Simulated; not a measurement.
# 1T-PdSSe under 1T-PtSSe, AB: gap against applied field, fitted and tested on a withheld row

System: 1T-PdSSe under 1T-PtSSe, AB, 2 Se, 1 Pd, 2 S and 1 Pt in the cell. Cell as run: a = 3.612, b = 3.612, c = 26.013 Å, angles 90.0, 90.0, 120.0°, 6 atoms. From the study “Stack of 1T-PdSSe under 1T-PtSSe, shifted by a third of the diagonal in a perpendicular field”.

Method: plane-wave DFT, PBE-D3(BJ), built-in PAW; response to a field along the normal, atoms held. The program's warnings: xc potential rough in thin density. Semilocal functionals give gaps that are too small, and excitons are not included. The field series itself is without spin-orbit coupling.

The smaller of the gaps on the path and on the k-mesh, counted as 0 under 0.03 eV.

Computed values, one withheld:

```csv
applied field (V/Å),gap (eV)
-0.25,0.4518
-0.03,0.4165
0,0.4116
0.03,0.4067
0.15,?
0.25,0.3706
```

Q: What gap should the row at applied field = 0.15 V/Å hold? Fit a suitable law to the other rows.

**Law.** A field shifts band edges to first order where they sit on different layers and to second order through mixing, so the gap is fitted as a parabola in the field. In symbols, E_g = c0 + c1 F + c2 F², with gap in eV.

**Fit.** Least squares on 5 rows gives c0 = 0.411604, c1 = -0.162413 and c2 = -0.0064613.

```csv
applied field (V/Å),computed,fit,computed − fit
-0.25,0.4518,0.45180,0.00000
-0.03,0.4165,0.41647,0.00003
0,0.4116,0.41160,0.00000
0.03,0.4067,0.40673,-0.00003
0.25,0.3706,0.37060,0.00000
```

The linear term is -0.162 eV per V/Å and the quadratic one -0.00646 eV per (V/Å)².

**Prediction.** At applied field = 0.15 V/Å the law predicts 0.38710 eV. The computed value is 0.3870 eV, 0.00010 below the prediction (under 0.1 % of it). The row lies between fitted rows, so this is an interpolation. The miss is 5.5 times the rms residual of the fit, 0.00002.

Wall times in the study that this comes from, which may hold more runs than are used here (PBE-D3(BJ), PdPtSe2S2, 6 atoms, k-mesh 18×18×1, cutoff 420 eV), all on 4 threads of Arm Neoverse V1, shared host:

| run | runs | wall time |
| --- | --- | --- |
| SCF, bands and DOS | 2 | 41 to 46 s each |
| SCF and bands | 4 | 31 to 32 s each |

[Logs are printed without paths, hosts, clocks, repeated set-up lines and the standing remarks that a program may print on its own settings, such as how far it seeks lower states.]

[Hosts, paths, dates, database ids (printed as entryN), source tags and the programs' standing remarks are cut or masked in the printed files.]

[Maps of the electrostatic potential energy from the program leave out the sawtooth potential of an applied field or a dipole correction, so their vacuum need not be flat; planar profiles and work functions include it.]
